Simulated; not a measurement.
# 1T-CrTe2 bilayer (AA) in a perpendicular field, part 2 of 4

What dipole does a perpendicular field induce in the 1T-CrTe2 bilayer (AA)? A positive field points along +c.

Plane-wave DFT, PBE-D3(BJ), built-in PAW.

So far. Step 2 (Relaxation): The lattice constant a goes from 3.690 to 3.705 Å.

## Step 3: Atoms held, field 0

A sawtooth potential applies the field, turning back in the middle of the vacuum. With the dipole correction the typed value is the field outside the slab. The induced dipole is small, so the SCF threshold is tight.

The cell differs from the one that the last finished run ended in (c 50.211 → 27.232 Å).

input.yaml reads:

```yaml
crystal:
  lattice:
    - [3.7054259118, 0.0, 0.0]
    - [-1.8527129559, 3.2089929715, 0.0]
    - [0.0, 0.0, 27.2324823114]
  atoms:
    - { symbol: Te, position: [0.6666666667, 0.3333333333, 0.3304876837], spin: -0.12 }
    - { symbol: Cr, position: [0.0, 0.0, 0.3898515091], spin: 2.61 }
    - { symbol: Te, position: [0.3333333333, 0.6666666667, 0.4482214706], spin: -0.13 }
    - { symbol: Te, position: [0.6666666667, 0.3333333333, 0.5517785294], spin: -0.13 }
    - { symbol: Cr, position: [0.0, 0.0, 0.6101484909], spin: 2.61 }
    - { symbol: Te, position: [0.3333333333, 0.6666666667, 0.6695123163], spin: -0.12 }
magnetization:
  spin_polarized: true
kpoints:
  mp_grid: { grid: [18, 18, 1] }
  band_path:
    path: [[0, 0, 0], [0.5, 0, 0], [0.33333333, 0.33333333, 0], [0, 0, 0]]
    npoints: 16
hamiltonian:
  xc: pbe
  dispersion: d3bj
scf:
  occupations: { method: fermi_dirac, width: 0.05 }
  convergence: { dr2_threshold: 1.0e-10 }
efield:
  axis: 3
  dipole_correction: true
  ramp_position: 0.97
  ramp_width: 0.06
  amplitude: 0
output:
  dos: { projected: true, e_range: [-6, 5] }
  bader: true
  write_potential: true
  write_density: true
  volumetric_format: npy
  elf: true
```

The run is started by

```console
$ dft run input.yaml --threads 4 --pin off --max-ram 12288MiB --backend cpu --events-out ev --progress --plain --runs-dir out
```

Numbers of over 12 decimals in the logs are rounded to 6 here.

The program printed:

```text
[...]
Crystal: 6 atoms, lattice volume = 323.813 Å³
Basis set: ecut = 420 eV, 6355 PW (Γ)
Bands: 59, of which v1, the nominal top of the filled ones, is band 46 counted from 1 (45 counted from 0)
Symmetry: 6 space group operations
k-points: 37 of 324 (time reversal used)
[...]
Starting moments: Σ|m| = 5.72 μB on 6 of 6 sites
[...]
SCF iter   1: F=—  HF=-34680.042389 eV  |F-HF|=—  |Δ(HF+E_count)|=         —  Δρ=2.52e-2 (↑2.52e-2 ↓2.25e-2)  dr2=7.14e0  dr2_m=1.36e-1  M=4.266 μB ∫|m|=5.414 μB  β_m=1.00  ethr=3.10e-3  p=0.000 e·Å  D=2.91e-14 V/Å  ΔV_dip=-0.00 eV  dr2_dipole=1.01e-7  V_vac-E_F(+/−)=5.10/5.10 eV  ⟨swp⟩=11.5  Hψ=20909  notcnv=0  defer=22
[...]
efield: sawtooth ramp at fractional position 0.9700 (set: `efield.ramp_position`, or a place that a band, a saddle search or an elastic batch's reference lends), width 0.0600; the density the first Hamiltonian is built on has a dipole p = 0.000 e·Å; the dipole correction subtracts the counter field D = 2.91e-14 V/Å, which shifts the + side's vacuum level by -0.00 eV against the − side's; the planar-averaged density in the ramp window peaks in size at 8.4e-7 e/Å³
[...]
SCF iter   2: F=—  HF=-34679.033130 eV  |F-HF|=—  |Δ(HF+E_count)|=    1.01e0  Δρ=1.74e-2 (↑6.18e-3 ↓1.74e-2)  dr2=1.71e0  dr2_m=1.54e-1  M=4.568 μB ∫|m|=6.010 μB  β_m=0.41  ethr=3.10e-3  p=-0.000 e·Å  D=-5.55e-7 V/Å  ΔV_dip=0.00 eV  dr2_dipole=4.35e-8  V_vac-E_F(+/−)=5.01/5.01 eV  ⟨swp⟩=3.0  Hψ=7907  notcnv=0  defer=323
density mixer auto → msr1: a metal under ldos (density of states about μ 1.03 of a free-electron gas's, 72 screened modes)
SCF iter   3: F=—  HF=-34678.957122 eV  |F-HF|=—  |Δ(HF+E_count)|=   7.60e-2  Δρ=9.88e-3 (↑8.04e-3 ↓9.88e-3)  dr2=1.01e-1  dr2_m=2.16e-1  M=4.798 μB ∫|m|=6.422 μB  β_m=0.70  ethr=1.86e-3  p=-0.000 e·Å  D=-4.80e-6 V/Å  ΔV_dip=0.00 eV  dr2_dipole=4.22e-8  V_vac-E_F(+/−)=4.93/4.93 eV  ⟨swp⟩=2.5  Hψ=5878  notcnv=0  defer=323
[...]
SCF iter  20: F=-34679.004716 eV  HF=-34679.004716 eV  |F-HF|=5.09e-11  |Δ(HF+E_count)|=  1.24e-10  Δρ=6.04e-8 (↑6.04e-8 ↓4.11e-8)  dr2=3.94e-11  dr2_m=3.59e-12  M=4.848 μB ∫|m|=6.532 μB  ethr=1.00e-12  p=0.000 e·Å  D=1.37e-8 V/Å  ΔV_dip=-0.00 eV  dr2_dipole=5.85e-12  V_vac-E_F(+/−)=4.98/4.98 eV  ⟨swp⟩=12.4  Hψ=19048  notcnv=0
SCF 1 converged in 20 iterations: F = -34679.004716 eV  dr2 = 3.94e-11
[...]
NSCF: frozen V_eff on 49 k-points
efield: sawtooth ramp at fractional position 0.9700 (kept from the solve that this one continues, or follows in the run), width 0.0600; the density the first Hamiltonian is built on has a dipole p = 0.000 e·Å; the dipole correction subtracts the counter field D = 1.37e-8 V/Å, which shifts the + side's vacuum level by -0.00 eV against the − side's; the planar-averaged density in the ramp window peaks in size at 1.4e-6 e/Å³
SCF converged after 20 iterations
Magnetization: 4.8481 μB (48.4241 up, 43.5759 down)
Absolute magnetization: 6.5406 μB (∫|ρ↑−ρ↓|, with the PAW one-centre terms)
[...]
Per-site moments (μB) at R_I (Å): [(-0.124791, 1.106100), (2.604788, 1.099405), (-0.128445, 1.099405), (-0.128445, 1.099405), (2.604789, 1.099405), (-0.124791, 1.106100)]
Free energy (F): -34679.004716 eV
[...]
Internal energy: -34678.976142 eV  (E = F + TS)
E sigma→0 (E₀):  -34678.990429 eV
Entropy (-TS):   -0.028575 eV (-4.762 meV/atom)
Fermi energy:    2.334692 eV
Dipole field:    D = -0.000003 V/Å  (p = -0.000005 e·Å, saw-weighted, corrected)
Work function:   Φ+ = 4.9820 eV   Φ− = 4.9819 eV
Levels:          The Fermi level and band energies are counted from a zero that moves with the ramp; work functions are not
[...]
--- Band table (eV; the first three rows and the last of 74) ---
  k-point 0 ↑: bands = [... 42 lower, 1.1699, 1.3968, 1.4039, 3.0218, 3.4758, 3.4758, 3.7474, 3.7474, ... 9 higher]
  k-point 1 ↑: bands = [... 42 lower, 1.1440, 1.4011, 1.4036, 2.7918, 3.4293, 3.4674, 3.5897, 3.7188, ... 9 higher]
  k-point 2 ↑: bands = [... 42 lower, 1.0740, 1.3857, 1.4128, 2.3871, 3.0105, 3.2953, 3.4978, 3.6197, ... 9 higher]
  k-point 36 ↓: bands = [... 42 lower, 0.9147, 0.9147, 4.1245, 4.1486, 4.2983, 4.2983, 4.5037, 4.5037, ... 9 higher]
--- Bader charges: 6 sites ---
  site symbol  charge [e]  shift [e]    m [muB]
     0     Te     -0.4085     0.0004    -0.1642
     1     Cr      0.8032     0.0006     2.7524
     2     Te     -0.3947     0.0002    -0.1641
     3     Te     -0.3947     0.0002    -0.1641
     4     Cr      0.8032     0.0006     2.7524
     5     Te     -0.4085     0.0004    -0.1643
  estimated error of the sums over rays = 5.4e-4 e
```

Wall time 2.1 min (4 threads of Arm Neoverse V1, shared host); peak memory 1.7 GiB.

The column dr2 measures how far the density is from self-consistency, as an energy; F and HF (Harris–Foulkes) agree once it is small.

Numbers from this step:

```yaml
energy_at_zero_smearing: -34678.9904 eV
total_moment: 4.848 μB
site_moments: -0.1248, 2.605, -0.1284, -0.1284, 2.605, -0.1248 μB
work_function_upper_face: 4.982 eV
dipole_along_the_normal: -4.55e-6 e·Å
```

Running mean over a fixed 2.7 Å (it still follows the layers) of the planar mean; the ramp of the sawtooth is left out. Table of electron's electrostatic potential energy less the Fermi level by z:

z (Å), electron's electrostatic potential energy less the Fermi level (eV) and a bar from the least value:
```
        4       4.98 ##############################
        5       4.98 ##############################
        6       4.90 ##############################
        7       3.74 ##########################
        8       1.63 ###################
        9      -1.76 #########
       10      -4.12 #
       11      -4.52 
       12      -2.79 #####
       13      -0.26 #############
       14      -0.21 ##############
       15      -2.01 ########
       16      -4.18 #
       17      -4.51 
       18      -2.60 ######
       19       0.95 #################
       20       3.12 ########################
       21       4.83 ##############################
       22       4.97 ##############################
       23       4.98 ##############################
       24       4.98 ##############################
```

The density of states has structure finer than the step of the table below, so its rows give means over 0.25 eV, whole bins alone (the curve runs from -6 to 1.99 eV). Peaks (eV: height): total -4.290: 8.46, -2.250: 10.7, -1.970: 8.60, -1.450: 10.3, -1.230: 9.86, -0.930: 11.3, -0.620: 8.81; up -2.580: 5.85, -2.250: 7.21, -2.140: 5.58, -1.230: 6.66, -0.930: 8.68, -0.620: 7.41, -0.350: 5.61; down -4.150: 5.52, -3.770: 4.51, -3.380: 3.35, -1.700: 4.96, -1.450: 6.19, 1.310: 5.17.

Density of states against energy, zero at the Fermi level; means over each step; values in states/eV a cell:

```tsv
energy (eV)	total	up	down
-5.75	0	0	0
-5.50	0.00119	0.00119	0
-5.25	1.05	0.905	0.141
-5.00	2.54	1.37	1.16
-4.75	3.26	1.79	1.47
-4.50	4.57	2.37	2.20
-4.25	4.88	2.02	2.85
-4.00	3.02	1.90	1.12
-3.75	4.96	2.88	2.08
-3.50	3.66	1.51	2.15
-3.25	3.75	2.39	1.36
-3.00	4.47	2.23	2.24
-2.75	5.42	3.48	1.94
-2.50	6.21	4.56	1.65
-2.25	8.33	5.36	2.97
-2.00	6.81	3.43	3.39
-1.75	6.83	2.88	3.95
-1.50	8.20	4.11	4.08
-1.25	7.69	3.97	3.72
-1.00	7.79	4.54	3.26
-0.75	6.39	4.51	1.88
-0.50	6.13	4.96	1.18
-0.25	4.71	3.75	0.956
0.00	3.56	2.58	0.975
0.25	2.25	1.68	0.570
0.50	1.48	1.16	0.318
0.75	1.59	0.896	0.693
1.00	2.86	1.23	1.62
1.25	4.98	1.94	3.04
1.50	4.84	2.53	2.31
1.75	3.66	2.00	1.67
```

Projected DOS per atom over height of the atomic layer and energy from the Fermi level. Layers: Te Cr Te Te Cr Te from below.

Ten even steps from '0' (0.00 states/eV) to '9' (2.14 states/eV), each cell a mean:
```
292292
181181
141141
110011
111111
232232
262262
392293
573375
584485
554455
575575
454454
323323
322223
413314
312213
315513
114411
012210
000000
000000
```
Columns: height of the atomic layer (Å) from 9 to 18.2 (not evenly spaced); rows upwards: energy from the Fermi level (eV) from -5.96 to 1.96.

Projected DOS per atom, spin up over height of the atomic layer and energy from the Fermi level. Layers: Te Cr Te Te Cr Te from below.

Ten even steps from '_' (0.00 states/eV) to '@' (1.82 states/eV), each cell a mean:
```
..::....::..
..--....--..
............
____________
............
..--....--..
..##....##..
..@@....@@..
::##....##::
::**....**::
::==....==::
--##::::##--
::++----++::
..::::::::..
::........::
::........::
::........::
::..::::..::
__..::::..__
____....____
____________
____________
```
Columns: height of the atomic layer (Å) from 9 to 18.2 (not evenly spaced); rows upwards: energy from the Fermi level (eV) from -5.96 to 1.96.

Projected DOS per atom, spin down over height of the atomic layer and energy from the Fermi level. Layers: Te Cr Te Te Cr Te from below.

Ten even steps from '0' (0.00 states/eV) to '9' (1.74 states/eV), each cell a mean:
```
090090
060060
040040
010010
000000
000000
101101
202202
413314
443344
433334
313313
202202
202202
201102
202202
201102
204402
002200
001100
000000
000000
```
Columns: height of the atomic layer (Å) from 9 to 18.2 (not evenly spaced); rows upwards: energy from the Fermi level (eV) from -5.96 to 1.96.

Deep bands are left out, so band numbers here count from the lowest band kept and differ from the log's. Electronic bands along the path, in eV, zero at the Fermi level; # counts the bands kept:

```tsv
point	up #15	up #16	up #17	up #18	down #9	down #10	down #11	down #12
Γ	1.14	1.14	1.41	1.41	1.01	1.01	1.21	1.21
halfway	-0.15	0.29	0.35	0.68	-1.07	-0.47	-0.22	-0.20
M	-0.73	-0.68	-0.52	-0.46	-1.49	-1.11	-1.02	-0.71
halfway	-0.58	-0.58	-0.41	-0.16	-1.87	-1.84	-1.44	-1.26
K	-0.51	-0.51	-0.24	-0.24	-1.96	-1.96	-1.42	-1.42
halfway	-0.29	-0.04	0.07	0.63	-1.21	-1.15	-0.94	-0.40
Γ	1.14	1.14	1.41	1.41	1.01	1.01	1.21	1.21
```

Spin density in the ca plane at fractional y = 0.000, with atoms of Cr within 0.2 Å of it.

Values in e/Å³, 6 rows by 16 columns, each cell a mean:
```
0.0 0.0 0.0 0.0 0.0 0.0 0.0 0.0 0.9 0.8 0.0 0.0 0.0 0.0 0.8 0.9
0.0 0.0 0.0 0.0 0.0 0.0 0.0 0.0 0.1 0.1 0.0 0.0 0.0 0.0 0.1 0.1
0.0 0.0 0.0 0.0 0.0 0.0 0.0 0.0 0.0 0.0 0.0 0.0 0.0 0.0 0.0 0.0
0.0 0.0 0.0 0.0 0.0 0.0 0.0 0.0 0.0 0.0 0.0 0.0 0.0 0.0 0.0 0.0
0.0 0.0 0.0 0.0 0.0 0.0 0.0 0.0 0.2 0.2 0.0 0.0 0.0 0.0 0.2 0.2
0.0 0.0 0.0 0.0 0.0 0.0 0.0 0.0 1.3 1.2 0.0 0.0 0.0 0.0 1.2 1.3
```
Columns run along c (16.0 Å, from fractional 0.07 to 0.65 of the cell), rows up along a (3.7 Å). Atoms in or near the plane, at fractional coordinates: Cr at (0.39, 0.00), Cr at (0.61, 0.00).

Valence density in the ca plane at fractional y = 0.000, with atoms of Cr within 0.2 Å of it. It is the smooth field of the valence electrons, not physical close to the nuclei.

Ten steps, logarithmic in the rise over the least value, from '0' (0 e/Å³) to '9' (19 e/Å³), each cell a mean:
```
00000000000000000000113798521000000001258973
00000000000000000001112465311100000011135642
00000000000000000011111222111110000111112221
00000000000000000112221111122211001122211111
00000000000000000112221111122221111222211111
00000000000000000112221111122221111222211111
00000000000000000011221111122211001122211111
00000000000000000001112343211110000111123432
00000000000000000000113687421100000011247863
00000000000000000000114899621000000001269984
```
Columns run along c (16.0 Å, from fractional 0.07 to 0.65 of the cell), rows up along a (3.7 Å). Atoms in or near the plane, at fractional coordinates: Cr at (0.39, 0.00), Cr at (0.61, 0.00).

Electrostatic potential energy in the ca plane at fractional y = 0.000, with atoms of Cr within 0.2 Å of it. With pseudopotentials it is smooth inside the atoms' cores, unlike the true potential.

Values in eV, 6 rows by 16 columns, each cell a mean:
```
  7   7   7   7   7   7   6   3 -26 -24   3   6   6   4 -24 -26
  7   7   7   7   7   7   5   1  -3  -3   1   4   4   1  -3  -3
  7   7   7   7   7   7   2  -5   3   3  -6   2   2  -6   3   3
  7   7   7   7   7   7   3  -3   3   2  -3   3   3  -3   2   3
  7   7   7   7   7   7   5   3 -10  -9   3   5   5   3  -9 -10
  7   7   7   7   7   7   6   3 -29 -28   3   6   6   3 -28 -29
```
Columns run along c (16.0 Å, from fractional 0.07 to 0.65 of the cell; values clipped at the 3rd and 97th percentile), rows up along a (3.7 Å). Atoms in or near the plane, at fractional coordinates: Cr at (0.39, 0.00), Cr at (0.61, 0.00).

The work function of the upper face is 4.98 eV.

## Step 4: Atoms held, field 0.05 V/Å

input.yaml: that of step 3 with these lines changed.

```diff
@@ -30,6 +30,4 @@
   ramp_width: 0.06
-  amplitude: 0
+  amplitude: 0.05
 output:
-  dos: { projected: true, e_range: [-6, 5] }
-  bader: true
   write_potential: true
@@ -37,2 +35 @@
   volumetric_format: npy
-  elf: true
```

The program printed:

```text
[...]
Crystal: 6 atoms, lattice volume = 323.813 Å³
Basis set: ecut = 420 eV, 6355 PW (Γ)
Bands: 59, of which v1, the nominal top of the filled ones, is band 46 counted from 1 (45 counted from 0)
Symmetry: 6 space group operations
k-points: 37 of 324 (time reversal used)
[...]
Starting moments: Σ|m| = 5.72 μB on 6 of 6 sites
[...]
k-point 0 ↑: bands = [... 42 lower, 1.1699, 1.3942, 1.4062, 3.0217, 3.4757, 3.4757, 3.7473, 3.7473, ... 9 higher]
  k-point 1 ↑: bands = [... 42 lower, 1.1439, 1.3973, 1.4072, 2.7917, 3.4291, 3.4673, 3.5896, 3.7187, ... 9 higher]
  k-point 2 ↑: bands = [... 42 lower, 1.0739, 1.3849, 1.4134, 2.3870, 3.0104, 3.2952, 3.4977, 3.6195, ... 9 higher]
  k-point 36 ↓: bands = [... 42 lower, 0.9121, 0.9172, 4.1243, 4.1485, 4.2982, 4.2982, 4.5036, 4.5036, ... 9 higher]
[key lines of the parts left out:]
SCF converged after 20 iterations
Magnetization: 4.8481 μB (48.4240 up, 43.5760 down)
Free energy (F): -34679.005697 eV
Fermi energy:    2.334578 eV
Dipole field:    D = 0.021928 V/Å  (p = 0.039241 e·Å, saw-weighted, corrected)
```

Elapsed: 1.9 min, on 4 threads; peak memory 1.7 GiB.

The dipole is 0.0392 e·Å.

## Step 5: Single point, field -0.05 V/Å

input.yaml: that of step 4 with these lines changed.

```diff
@@ -30,3 +30,3 @@
   ramp_width: 0.06
-  amplitude: 0.05
+  amplitude: -0.05
 output:
```

The program printed:

```text
[...]
Crystal: 6 atoms, lattice volume = 323.813 Å³
Basis set: ecut = 420 eV, 6355 PW (Γ)
Bands: 59, of which v1, the nominal top of the filled ones, is band 46 counted from 1 (45 counted from 0)
Symmetry: 6 space group operations
k-points: 37 of 324 (time reversal used)
[...]
Starting moments: Σ|m| = 5.72 μB on 6 of 6 sites
[...]
k-point 0 ↑: bands = [... 42 lower, 1.1699, 1.3942, 1.4062, 3.0217, 3.4757, 3.4757, 3.7473, 3.7473, ... 9 higher]
  k-point 1 ↑: bands = [... 42 lower, 1.1439, 1.3973, 1.4072, 2.7917, 3.4291, 3.4673, 3.5896, 3.7187, ... 9 higher]
  k-point 2 ↑: bands = [... 42 lower, 1.0739, 1.3849, 1.4134, 2.3870, 3.0104, 3.2952, 3.4977, 3.6195, ... 9 higher]
  k-point 36 ↓: bands = [... 42 lower, 0.9121, 0.9172, 4.1243, 4.1485, 4.2982, 4.2982, 4.5036, 4.5036, ... 9 higher]
[key lines of the parts left out:]
SCF converged after 21 iterations
Magnetization: 4.8481 μB (48.4240 up, 43.5760 down)
Free energy (F): -34679.005697 eV
Fermi energy:    2.334578 eV
Dipole field:    D = -0.021931 V/Å  (p = -0.039245 e·Å, saw-weighted, corrected)
```

It took 1.9 min on 4 threads; peak memory 1.7 GiB; 7.6 min of CPU time.

The dipole is -0.0392 e·Å.

## Step 6: Single point, field 0.1 V/Å

input.yaml: that of step 5 with these lines changed.

```diff
@@ -28,5 +28,5 @@
   dipole_correction: true
-  ramp_position: 0.97
-  ramp_width: 0.06
-  amplitude: -0.05
+  ramp_position: 0.9662
+  ramp_width: 0.0676
+  amplitude: 0.1
 output:
```

The program printed:

```text
[...]
Crystal: 6 atoms, lattice volume = 323.813 Å³
Basis set: ecut = 420 eV, 6355 PW (Γ)
Bands: 59, of which v1, the nominal top of the filled ones, is band 46 counted from 1 (45 counted from 0)
Symmetry: 6 space group operations
k-points: 37 of 324 (time reversal used)
[...]
Starting moments: Σ|m| = 5.72 μB on 6 of 6 sites
[...]
k-point 0 ↑: bands = [... 42 lower, 1.1697, 1.3896, 1.4102, 3.0213, 3.4753, 3.4753, 3.7470, 3.7470, ... 9 higher]
  k-point 1 ↑: bands = [... 42 lower, 1.1437, 1.3923, 1.4115, 2.7913, 3.4288, 3.4669, 3.5893, 3.7183, ... 9 higher]
  k-point 2 ↑: bands = [... 42 lower, 1.0736, 1.3827, 1.4149, 2.3867, 3.0100, 3.2948, 3.4974, 3.6192, ... 9 higher]
  k-point 36 ↓: bands = [... 42 lower, 0.9092, 0.9195, 4.1240, 4.1481, 4.2978, 4.2978, 4.5032, 4.5033, ... 9 higher]
[key lines of the parts left out:]
SCF converged after 20 iterations
Magnetization: 4.8481 μB (48.4240 up, 43.5760 down)
Free energy (F): -34679.008641 eV
Fermi energy:    2.334236 eV
Dipole field:    D = 0.043860 V/Å  (p = 0.078487 e·Å, saw-weighted, corrected)
```

Elapsed: 1.9 min, on 4 threads; peak memory 1.7 GiB; 7.5 min of CPU time.

The dipole is 0.0785 e·Å.

## Step 7: Atoms held, field 0.2 V/Å

input.yaml: that of step 6 with these lines changed.

```diff
@@ -30,3 +30,3 @@
   ramp_width: 0.0676
-  amplitude: 0.1
+  amplitude: 0.2
 output:
```

The program printed:

```text
[...]
Crystal: 6 atoms, lattice volume = 323.813 Å³
Basis set: ecut = 420 eV, 6355 PW (Γ)
Bands: 59, of which v1, the nominal top of the filled ones, is band 46 counted from 1 (45 counted from 0)
Symmetry: 6 space group operations
k-points: 37 of 324 (time reversal used)
[...]
Starting moments: Σ|m| = 5.72 μB on 6 of 6 sites
[...]
k-point 0 ↑: bands = [... 42 lower, 1.1691, 1.3789, 1.4181, 3.0198, 3.4738, 3.4738, 3.7456, 3.7456, ... 9 higher]
  k-point 1 ↑: bands = [... 42 lower, 1.1428, 1.3815, 1.4196, 2.7898, 3.4273, 3.4654, 3.5880, 3.7170, ... 9 higher]
  k-point 2 ↑: bands = [... 42 lower, 1.0725, 1.3753, 1.4195, 2.3852, 3.0086, 3.2933, 3.4960, 3.6179, ... 9 higher]
  k-point 36 ↓: bands = [... 42 lower, 0.9028, 0.9234, 4.1225, 4.1467, 4.2963, 4.2964, 4.5017, 4.5018, ... 9 higher]
[key lines of the parts left out:]
SCF converged after 21 iterations
Magnetization: 4.8481 μB (48.4240 up, 43.5760 down)
Free energy (F): -34679.020415 eV
Fermi energy:    2.332868 eV
Dipole field:    D = 0.087732 V/Å  (p = 0.156996 e·Å, saw-weighted, corrected)
```

Elapsed: 2 min, on 4 threads; peak memory 1.7 GiB; 7.8 min of CPU time.

The dipole is 0.157 e·Å.

## Step 8: Single point, field 0.3 V/Å

input.yaml: that of step 7 with these lines changed.

```diff
@@ -28,6 +28,8 @@
   dipole_correction: true
-  ramp_position: 0.9662
-  ramp_width: 0.0676
-  amplitude: 0.2
+  ramp_position: 0.9636
+  ramp_width: 0.0728
+  amplitude: 0.3
 output:
+  dos: { projected: true, e_range: [-6, 5] }
+  bader: true
   write_potential: true
@@ -35 +37,2 @@
   volumetric_format: npy
+  elf: true
```

The program printed:

```text
[...]
Crystal: 6 atoms, lattice volume = 323.813 Å³
Basis set: ecut = 420 eV, 6355 PW (Γ)
Bands: 59, of which v1, the nominal top of the filled ones, is band 46 counted from 1 (45 counted from 0)
Symmetry: 6 space group operations
k-points: 37 of 324 (time reversal used)
[...]
Starting moments: Σ|m| = 5.72 μB on 6 of 6 sites
[...]
--- Bader charges: 6 sites ---
  site symbol  charge [e]  shift [e]    m [muB]
     0     Te     -0.4286     0.0004    -0.1608
     1     Cr      0.8048     0.0006     2.7586
     2     Te     -0.3961     0.0002    -0.1628
     3     Te     -0.3932     0.0002    -0.1654
     4     Cr      0.8015     0.0006     2.7460
     5     Te     -0.3883     0.0004    -0.1676
  estimated error of the sums over rays = 5.5e-4 e
[key lines of the parts left out:]
SCF converged after 21 iterations
Magnetization: 4.8480 μB (48.4240 up, 43.5760 down)
Free energy (F): -34679.040041 eV
Fermi energy:    2.330570 eV
Dipole field:    D = 0.131624 V/Å  (p = 0.235542 e·Å, saw-weighted, corrected)
```

The job ended after 2.2 min (4 threads; peak memory 1.7 GiB).

The dipole is 0.236 e·Å.

(Continued in part 3 of 4.)

[Logs are printed without paths, hosts, clocks, repeated set-up lines and the standing remarks that a program may print on its own settings, such as how far it seeks lower states.]

[Hosts, paths, dates, database ids (printed as entryN), source tags and the programs' standing remarks are cut or masked in the printed files.]

[Maps of the electrostatic potential energy from the program leave out the sawtooth potential of an applied field or a dipole correction, so their vacuum need not be flat; planar profiles and work functions include it.]

[The density of states shown here was stored with 400 of the rows of the run's finer table, so its peaks can read low, often by over a quarter, or be missed, and its means over a window can be off by a tenth or more.]
